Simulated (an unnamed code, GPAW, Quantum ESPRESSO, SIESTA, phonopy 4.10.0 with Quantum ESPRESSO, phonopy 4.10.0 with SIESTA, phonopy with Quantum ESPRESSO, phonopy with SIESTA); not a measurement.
# Sr3Hf (Pm-3m): zone-centre modes from displaced atoms

Aim: the zone-centre modes of Sr3Hf (Pm-3m) from the forces on displaced atoms, in more than one program.

Main program and level: Quantum ESPRESSO 7.5; DFT LDA, plane waves, GBRV ultrasoft pseudopotentials (first level).

Report form: the programs' logs are mostly left out.

The structure was built from a prototype and need not be the compound's stable phase.

## 1. Starting point

It takes space group Pm-3m (No. 221, cubic). The conventional cell has a = 5.644 Å, b = 5.644 Å, c = 5.644 Å, α = 90.00°, β = 90.00°, γ = 90.00°. Nearest to Hf lie 12 Sr at 3.99 Å. Sr has 8 Sr at 3.99 Å and 4 Hf at 3.99 Å nearest. Farther neighbours are not listed.

## 2. A first look

A cheap run with smearing and empty bands tells whether the crystal has a gap, which sets the smearing width and the k meshes later on.

This step: DFT LDA, scalar-relativistic, plane waves, PAW; PAW set soft_1 (unnamed code).

File input.yaml:

```yaml
crystal:
  lattice:
    - [5.64420792, 0.0, 0.0]
    - [0.0, 5.64420792, 0.0]
    - [0.0, 0.0, 5.64420792]
  atoms:
    - { symbol: Hf, position: [0.0, 0.0, 0.0] }
    - { symbol: Sr, position: [0.0, 0.5, 0.5] }
    - { symbol: Sr, position: [0.5, 0.0, 0.5] }
    - { symbol: Sr, position: [0.5, 0.5, 0.0] }
kpoints:
  mp_grid: { grid: [4, 4, 4] }
hamiltonian:
  xc: lda
  pseudopotentials: { kind: paw, paw: { folder: soft_1 }, xc_functional: pbe }
scf:
  occupations: { method: gaussian, width: 0.1 }
output:
  forces: true
  stress: true
  eigenvalues: true
```

Command:

```console
$ dft run input.yaml --threads 4 --pin off --max-ram 9216MiB --backend cpu --events-out ev --progress --plain --runs-dir out
```

It took 1.4 s on 4 threads of Arm Neoverse V2, shared host; peak memory 0.45 GiB; 4.6 s of CPU time.

Worked out from the results:

```
pressure          : -3.561 GPa
volume per atom   : 44.95 Å³
gap on the k-mesh : 0 eV
```

No gap opens on this mesh, so smearing is kept; the start stands at -3.6 GPa.

## 3. The level's own cell, Quantum ESPRESSO LDA

A level has its own equilibrium cell, which is sought here; levels that aren't relaxed below take the first one's cell. Plane waves with GBRV ultrasoft potentials: the basis doesn't move with the atoms and converges with the cutoff.

This step: DFT LDA, plane waves, GBRV ultrasoft pseudopotentials (Quantum ESPRESSO 7.5).

File relax.py:

```python
import os
import numpy as np
from ase.io import read, write
from ase.calculators.espresso import Espresso, EspressoProfile
from ase.constraints import FixSymmetry
from ase.optimize import BFGS
from ase.filters import FrechetCellFilter

def calculator(label):
    return Espresso(profile=EspressoProfile(command='mpirun -n 4 pw.x -nk 4', pseudo_dir=os.path.abspath('pseudo')), directory=label,
                    pseudopotentials={'Hf': 'Hf.upf', 'Sr': 'Sr.upf'}, kpts=(8, 8, 8),
                    input_data=dict(ecutwfc=54.0, ecutrho=324.0, occupations='smearing', smearing='fd', degauss=0.00735, conv_thr=1e-10,
                                    mixing_beta=0.7, electron_maxstep=200, tprnfor=True, tstress=True, disk_io='none'))

atoms = read('POSCAR')
atoms.set_constraint(FixSymmetry(atoms, symprec=1e-3))
atoms.calc = calculator('relax')
opt = BFGS(FrechetCellFilter(atoms), trajectory='relax.traj')
if not opt.run(fmax=0.002, steps=80):
    raise RuntimeError('relaxation not converged')
print('cell', atoms.cell.cellpar().round(4), 'volume per atom', round(atoms.get_volume() / len(atoms), 4))
```

File POSCAR:

```
Hf Sr
 1.0000000000000000
     5.6442079200000004    0.0000000000000000    0.0000000000000000
     0.0000000000000000    5.6442079200000004    0.0000000000000000
     0.0000000000000000    0.0000000000000000    5.6442079200000004
 Hf  Sr 
   1   3
Direct
  0.0000000000000000  0.0000000000000000  0.0000000000000000
  0.0000000000000000  0.5000000000000000  0.5000000000000000
  0.5000000000000000  0.0000000000000000  0.5000000000000000
  0.5000000000000000  0.5000000000000000  0.0000000000000000
```

Command:

```console
$ python relax.py
```

Relaxation path:

| step | energy less that of the first step (eV) | volume (Å³) |
| --- | --- | --- |
| 1 | 0.0000 | 179.81 |
| 2 | -0.0395 | 177.95 |
| 3 | -0.4130 | 153.16 |
| 4 | -0.4470 | 142.85 |
| 5 | -0.4481 | 144.34 |
| 6 | -0.4481 | 144.28 |

| conventional cell, symmetrised | before | after | change |
| --- | --- | --- | --- |
| a (Å) | 5.644 | 5.245 | -7.1 % |
| b (Å) | 5.644 | 5.245 | -7.1 % |
| c (Å) | 5.644 | 5.245 | -7.1 % |
| volume (Å³/atom) | 44.95 | 36.07 | -19.8 % |

Final coordinates:

```
Hf Sr
1.0
     5.24485    0.00000    0.00000
     0.00000    5.24485    0.00000
     0.00000    0.00000    5.24485
Hf Sr
1 3
Direct
  0.00000 0.00000 0.00000
  0.00000 0.50000 0.50000
  0.50000 0.00000 0.50000
  0.50000 0.50000 0.00000
```

Numbers from this step:

- volume per atom: 36.07 Å³

The cutoff is raised for this step, since the stress converges more slowly than the forces and a low one would shrink the cell.

## 4. Displaced cells, Quantum ESPRESSO LDA (own cell)

At the zone centre all cells move alike, so single atoms of the unit cell are moved, by 0.02 Å along the few directions that symmetry leaves unlike.

File forces.py:

```python
import os
import numpy as np
from ase.io import read, write
from ase.calculators.espresso import Espresso, EspressoProfile
from glob import glob

def calculator(label):
    return Espresso(profile=EspressoProfile(command='mpirun -n 4 pw.x -nk 4', pseudo_dir=os.path.abspath('pseudo')), directory=label,
                    pseudopotentials={'Hf': 'Hf.upf', 'Sr': 'Sr.upf'}, kpts=(8, 8, 8),
                    input_data=dict(ecutwfc=40.0, ecutrho=240.0, occupations='smearing', smearing='fd', degauss=0.00735, conv_thr=1e-10,
                                    mixing_beta=0.7, electron_maxstep=200, tprnfor=True, tstress=False, disk_io='none'))

forces = []
for name in sorted(glob('POSCAR-*')):
    atoms = read(name, format='vasp')
    atoms.calc = calculator(name.replace('POSCAR', 'disp'))
    forces.append(atoms.get_forces())
    print(name, 'energy', round(atoms.get_potential_energy(), 6), 'eV  largest force', round(float(abs(forces[-1]).max()), 5), 'eV/A', flush=True)
np.save('forces.npy', np.array(forces))
```

File POSCAR:

```
Hf Sr
 1.0000000000000000
     5.2448488000000024    0.0000000000000000    0.0000000000000000
     0.0000000000000000    5.2448488000000024    0.0000000000000000
     0.0000000000000000    0.0000000000000000    5.2448488000000024
 Hf  Sr 
   1   3
Direct
  0.0000000000000000  0.0000000000000000  0.0000000000000000
  0.0000000000000000  0.4999999999999999  0.4999999999999999
  0.4999999999999999  0.0000000000000000  0.4999999999999999
  0.4999999999999999  0.4999999999999999  0.0000000000000000
```

File displace.py:

```python
import phonopy
from phonopy.interface.calculator import read_crystal_structure, write_supercells_with_displacements

cell, info = read_crystal_structure('POSCAR', interface_mode='vasp')
ph = phonopy.Phonopy(cell, supercell_matrix=[1, 1, 1], primitive_matrix='P')
ph.generate_displacements(distance=0.02)
write_supercells_with_displacements('vasp', ph.supercell, ph.supercells_with_displacements)
ph.save('phonopy_disp.yaml')
print(len(ph.supercells_with_displacements), 'displaced supercells of', len(ph.supercell), 'atoms')
```

Command:

```console
$ python displace.py
$ python forces.py
```

The largest force component is 0.054 eV/Å. The forces are taken at 40 Ry, well under the cutoff of the relaxation, so they carry a larger basis error.

## 5. From forces to phonons, Quantum ESPRESSO LDA (own cell)

Forces over shifts give the constants, symmetry fills in the rest, and the drift of the forces is removed so that the acoustic modes vanish at Γ.

File phonons.py:

```python
import numpy as np
import phonopy

ph = phonopy.load('phonopy_disp.yaml', produce_fc=False, is_nac=False)
f = np.load('forces.npy')
ph.forces = f - f.mean(axis=1, keepdims=True)
ph.produce_force_constants()
ph.symmetrize_force_constants()
ph.run_qpoints([[0, 0, 0]])
print('THz', np.round(ph.qpoints.frequencies[0], 3))
ph.set_irreps([0, 0, 0], degeneracy_tolerance=0.05)
ph.show_irreps()
```

Command:

```console
$ python phonons.py
```

Numbers from this step:

| Property | Result |
| --- | --- |
| highest optical zone-centre mode (no LO-TO term) | 134.5 cm⁻¹ |
| lowest optical zone-centre mode | 80.15 cm⁻¹ |

No LO-TO term; unit eigenvectors of the mass-weighted matrix. The modes at Γ (shares of kinetic energy by element, %):

| mode | frequency (cm⁻¹) | symmetry | Hf % | Sr % |
| --- | --- | --- | --- | --- |
| 1 | 0.0 | T1u | 40 | 60 |
| 2 | 0.0 | T1u | 40 | 60 |
| 3 | 0.0 | T1u | 40 | 60 |
| 4 | 80.2 | T1u | 58 | 42 |
| 5 | 80.2 | T1u | 58 | 42 |
| 6 | 80.2 | T1u | 58 | 42 |
| 7 | 91.6 | T2u | 0 | 100 |
| 8 | 91.6 | T2u | 0 | 100 |
| 9 | 91.6 | T2u | 0 | 100 |
| 10 | 134.5 | T1u | 1 | 99 |
| 11 | 134.5 | T1u | 1 | 99 |
| 12 | 134.5 | T1u | 1 | 99 |

Displacements in mode 6 (80.2 cm⁻¹), the largest set to 1:
```
Hf1  1.00  0.00  0.00
Sr2 -0.90  0.00  0.00
Sr3 -0.57  0.00  0.00
Sr4 -0.57  0.00  0.00
```

Displacements in mode 9 (91.6 cm⁻¹), the largest set to 1:
```
Hf1  0.00  0.00  0.00
Sr2  0.00 -0.13 -1.00
Sr3  0.06  0.00  1.00
Sr4 -0.06  0.13  0.00
```

The lowest optical mode at Γ lies at 80 cm⁻¹.

## 6. The level's own cell, SIESTA LDA DZP

A level has its own equilibrium cell, which is sought here; levels that aren't relaxed below take the first one's cell. Strictly confined atomic orbitals (DZP) keep the basis small; forces then carry an error of the basis and a ripple from the real-space grid.

This step: DFT LDA, numerical atomic orbitals (DZP), PseudoDojo norm-conserving pseudopotentials converted to PSML (SIESTA 5.4.2).

File relax.py:

```python
import os
import numpy as np
from ase.io import read, write
from ase.units import Rydberg
from ase.calculators.siesta import Siesta
from ase.calculators.siesta.parameters import Species
from ase.constraints import FixSymmetry
from ase.optimize import BFGS
from ase.filters import FrechetCellFilter

def calculator(label):
    return Siesta(label='siesta', directory=label, command='mpirun -n 4 siesta < PREFIX.fdf > PREFIX.out', xc='PW92', basis_set='DZP',
                  energy_shift=0.01 * Rydberg, mesh_cutoff=800 * Rydberg, spin='non-polarized', pseudo_path=os.path.abspath('pseudo'), symlink_pseudos=True,
                  species=[Species(symbol=e, basis_set='DZP', pseudopotential=e + '.psml') for e in ['Hf', 'Sr']],
                  fdf_arguments={'kgrid.MonkhorstPack': ['8 0 0 0.0', '0 8 0 0.0', '0 0 8 0.0'], 'SCF.DM.Tolerance': 1e-6, 'MaxSCFIterations': 200, 'SCF.MustConverge': True,
                                 'ElectronicTemperature': '0.1 eV', 'SCF.Mixer.Weight': 0.2, 'SCF.Mixer.History': 8, 'Diag.ParallelOverK': True,
                                 'Grid.CellSampling': ['0.5 0.5 0.0', '0.5 0.0 0.5', '0.0 0.5 0.5']})

atoms = read('POSCAR')
atoms.set_constraint(FixSymmetry(atoms, symprec=1e-3))
atoms.calc = calculator('relax')
opt = BFGS(FrechetCellFilter(atoms), trajectory='relax.traj')
if not opt.run(fmax=0.002, steps=80):
    raise RuntimeError('relaxation not converged')
print('cell', atoms.cell.cellpar().round(4), 'volume per atom', round(atoms.get_volume() / len(atoms), 4))
```

POSCAR is that of step 4.

Command:

```console
$ python relax.py
```

Relaxation path:

| step | energy less that of the first step (eV) | volume (Å³) |
| --- | --- | --- |
| 1 | 0.0000 | 144.28 |
| 2 | -0.1986 | 147.73 |
| 3 | -1.0037 | 171.63 |
| 4 | -1.1308 | 186.30 |
| 5 | -1.1327 | 188.38 |
| 6 | -1.1327 | 188.51 |

| conventional cell, symmetrised | before | after | change |
| --- | --- | --- | --- |
| a (Å) | 5.245 | 5.734 | +9.3 % |
| b (Å) | 5.245 | 5.734 | +9.3 % |
| c (Å) | 5.245 | 5.734 | +9.3 % |
| volume (Å³/atom) | 36.07 | 47.13 | +30.7 % |

Final coordinates:

```
Hf Sr
1.0
     5.73387    0.00000    0.00000
     0.00000    5.73387    0.00000
     0.00000    0.00000    5.73387
Hf Sr
1 3
Cartesian
  0.0000 0.0000 0.0000
  0.0000 2.8669 2.8669
  2.8669 0.0000 2.8669
  2.8669 2.8669 0.0000
```

Numbers from this step:

```
volume per atom : 47.13 Å³
```

Its volume is 30.7 % above that of the first level, more than one functional should allow: the basis or the potentials of one of the two are at fault.

## 7. Displaced cells, SIESTA LDA DZP (own cell)

File forces.py:

```python
import os
import numpy as np
from ase.io import read, write
from ase.units import Rydberg
from ase.calculators.siesta import Siesta
from ase.calculators.siesta.parameters import Species
from glob import glob

def calculator(label):
    return Siesta(label='siesta', directory=label, command='mpirun -n 4 siesta < PREFIX.fdf > PREFIX.out', xc='PW92', basis_set='DZP',
                  energy_shift=0.01 * Rydberg, mesh_cutoff=800 * Rydberg, spin='non-polarized', pseudo_path=os.path.abspath('pseudo'), symlink_pseudos=True,
                  species=[Species(symbol=e, basis_set='DZP', pseudopotential=e + '.psml') for e in ['Hf', 'Sr']],
                  fdf_arguments={'kgrid.MonkhorstPack': ['8 0 0 0.0', '0 8 0 0.0', '0 0 8 0.0'], 'SCF.DM.Tolerance': 1e-6, 'MaxSCFIterations': 200, 'SCF.MustConverge': True,
                                 'ElectronicTemperature': '0.1 eV', 'SCF.Mixer.Weight': 0.2, 'SCF.Mixer.History': 8, 'Diag.ParallelOverK': True,
                                 'Grid.CellSampling': ['0.5 0.5 0.0', '0.5 0.0 0.5', '0.0 0.5 0.5']})

forces = []
for name in sorted(glob('POSCAR-*')):
    atoms = read(name, format='vasp')
    atoms.calc = calculator(name.replace('POSCAR', 'disp'))
    forces.append(atoms.get_forces())
    print(name, 'energy', round(atoms.get_potential_energy(), 6), 'eV  largest force', round(float(abs(forces[-1]).max()), 5), 'eV/A', flush=True)
np.save('forces.npy', np.array(forces))
```

File POSCAR:

```
Hf Sr
 1.0000000000000000
     5.7338735000000005    0.0000000000000000    0.0000000000000000
     0.0000000000000000    5.7338735000000005    0.0000000000000000
     0.0000000000000000    0.0000000000000000    5.7338735000000005
 Hf  Sr 
   1   3
Direct
  0.0000000000000000  0.0000000000000000  0.0000000000000000
  0.0000000000000000  0.4999999999999999  0.4999999999999999
  0.4999999999999999  0.0000000000000000  0.4999999999999999
  0.4999999999999999  0.4999999999999999  0.0000000000000000
```

displace.py is that of step 4.

Command:

```console
$ python displace.py
$ python forces.py
```

Worked out from the results:

```yaml
net_force_left_over_by_displaced_cell: 5.50e-4, 1.00e-5 eV/Å
```

The largest force components lie between 0.029 and 0.064 eV/Å.

## 8. From forces to phonons, SIESTA LDA DZP (own cell)

phonons.py is that of step 5.

Command:

```console
$ python phonons.py
```

Numbers from this step:

```yaml
highest_optical_zone_centre_mode_no_lo_to_term: 144.3 cm⁻¹
lowest_optical_zone_centre_mode: 60.68 cm⁻¹
```

No LO-TO term; unit eigenvectors of the mass-weighted matrix. Modes at Γ, with each element's share of the kinetic energy:

| mode | frequency (cm⁻¹) | symmetry | Hf % | Sr % |
| --- | --- | --- | --- | --- |
| 1 | 0.0 | T1u | 40 | 60 |
| 2 | 0.0 | T1u | 40 | 60 |
| 3 | 0.0 | T1u | 40 | 60 |
| 4 | 60.7 | T1u | 59 | 41 |
| 5 | 60.7 | T1u | 59 | 41 |
| 6 | 60.7 | T1u | 59 | 41 |
| 7 | 86.3 | T2u | 0 | 100 |
| 8 | 86.3 | T2u | 0 | 100 |
| 9 | 86.3 | T2u | 0 | 100 |
| 10 | 144.3 | T1u | 0 | 100 |
| 11 | 144.3 | T1u | 0 | 100 |
| 12 | 144.3 | T1u | 0 | 100 |

Displacements in mode 6 (60.7 cm⁻¹), the largest set to 1:
```
Hf1  0.00  0.27  1.00
Sr2  0.00 -0.18 -0.65
Sr3  0.00 -0.20 -0.65
Sr4  0.00 -0.18 -0.73
```

Displacements in mode 11 (144.3 cm⁻¹), the largest set to 1:
```
Hf1  0.02  0.00  0.00
Sr2  1.00  0.00  0.00
Sr3 -0.52  0.00  0.00
Sr4 -0.52  0.00  0.00
```

The highest optical mode goes from 134 cm⁻¹ in the first level to 144 cm⁻¹, in a cell 30.7 % larger.

## 9. The two compared: Quantum ESPRESSO LDA GBRV ultrasoft 40 (own cell) and SIESTA LDA DZP (own cell)

Both runs label their modes, so like is set beside like.

The SIESTA run has an energy shift of 0.01 Ry.

Worked out from the results:

```yaml
root_mean_square_difference: 12.97 cm⁻¹
largest_difference: 19.47 cm⁻¹
```

Optical modes, paired by symmetry label. Frequencies side by side, by row:

| q (reciprocal lattice) | mode | Quantum ESPRESSO LDA GBRV ultrasoft 40 (own cell) (cm⁻¹) | SIESTA LDA DZP (own cell) (cm⁻¹) |
| --- | --- | --- | --- |
| 0 0 0 | 4 | 80.15 | 60.68 |
| 0 0 0 | 5 | 80.15 | 60.68 |
| 0 0 0 | 6 | 80.15 | 60.68 |
| 0 0 0 | 7 | 91.62 | 86.26 |
| 0 0 0 | 8 | 91.62 | 86.26 |
| 0 0 0 | 9 | 91.62 | 86.26 |
| 0 0 0 | 10 | 134.5 | 144.3 |
| 0 0 0 | 11 | 134.5 | 144.3 |
| 0 0 0 | 12 | 134.5 | 144.3 |

The largest difference on the solved modes is 19.5 cm⁻¹, 14 % of the first level's highest frequency, on a mode that goes from 80 to 61 cm⁻¹. With one functional a miss of this size is no scatter between programs: it points to the atomic-orbital basis or the pseudopotentials of the second run.

## 10. Displaced cells, GPAW LDA dzp

Atomic orbitals (dzp) on a grid make a smaller and less complete basis than plane waves.

This step: DFT LDA, scalar-relativistic, numerical atomic orbitals (dzp), GPAW PAW setups (GPAW 26.7.0).

File forces.py:

```python
import os
import numpy as np
from ase.io import read, write
from gpaw import GPAW, FermiDirac
from glob import glob
from ase.parallel import parprint, world

def calculator(label):
    return GPAW(mode='lcao', basis='dzp', h=0.14, xc='LDA', kpts={'size': (8, 8, 8), 'gamma': True},
                occupations=FermiDirac(0.1), convergence={'density': 1e-7}, maxiter=200, txt=label + '.txt')

forces = []
for name in sorted(glob('POSCAR-*')):
    atoms = read(name, format='vasp')
    atoms.calc = calculator(name.replace('POSCAR', 'disp'))
    forces.append(atoms.get_forces())
    parprint(name, 'energy', round(atoms.get_potential_energy(), 6), 'eV  largest force', round(float(abs(forces[-1]).max()), 5), 'eV/A', flush=True)
if world.rank == 0:
    np.save('forces.npy', np.array(forces))
```

File POSCAR:

```
Hf Sr
 1.0000000000000000
     5.2448488000000024    0.0000000000000000    0.0000000000000000
     0.0000000000000000    5.2448488000000024    0.0000000000000000
     0.0000000000000000    0.0000000000000000    5.2448488000000024
 Hf  Sr 
   1   3
Direct
  0.0000000000000000  0.0000000000000000  0.0000000000000000
  0.0000000000000000  0.4999999999999999  0.4999999999999999
  0.4999999999999999  0.0000000000000000  0.4999999999999999
  0.4999999999999999  0.4999999999999999  0.0000000000000000
```

displace.py is that of step 7.

Command:

```console
$ python displace.py
$ mpirun -n 4 gpaw python forces.py
```

The run was cut off at its time limit.

The time allotted to this level ran out, so this level gives no phonons.

(Part 1 of 2 ends here.)

[Host names and launcher messages were left out of these logs when they were recorded.]

[Logs are printed without paths, hosts, clocks, repeated set-up lines and the standing remarks that a program may print on its own settings, such as how far it seeks lower states.]

[Hosts, paths, dates, database ids (printed as entryN), source tags and the programs' standing remarks are cut or masked in the printed files.]
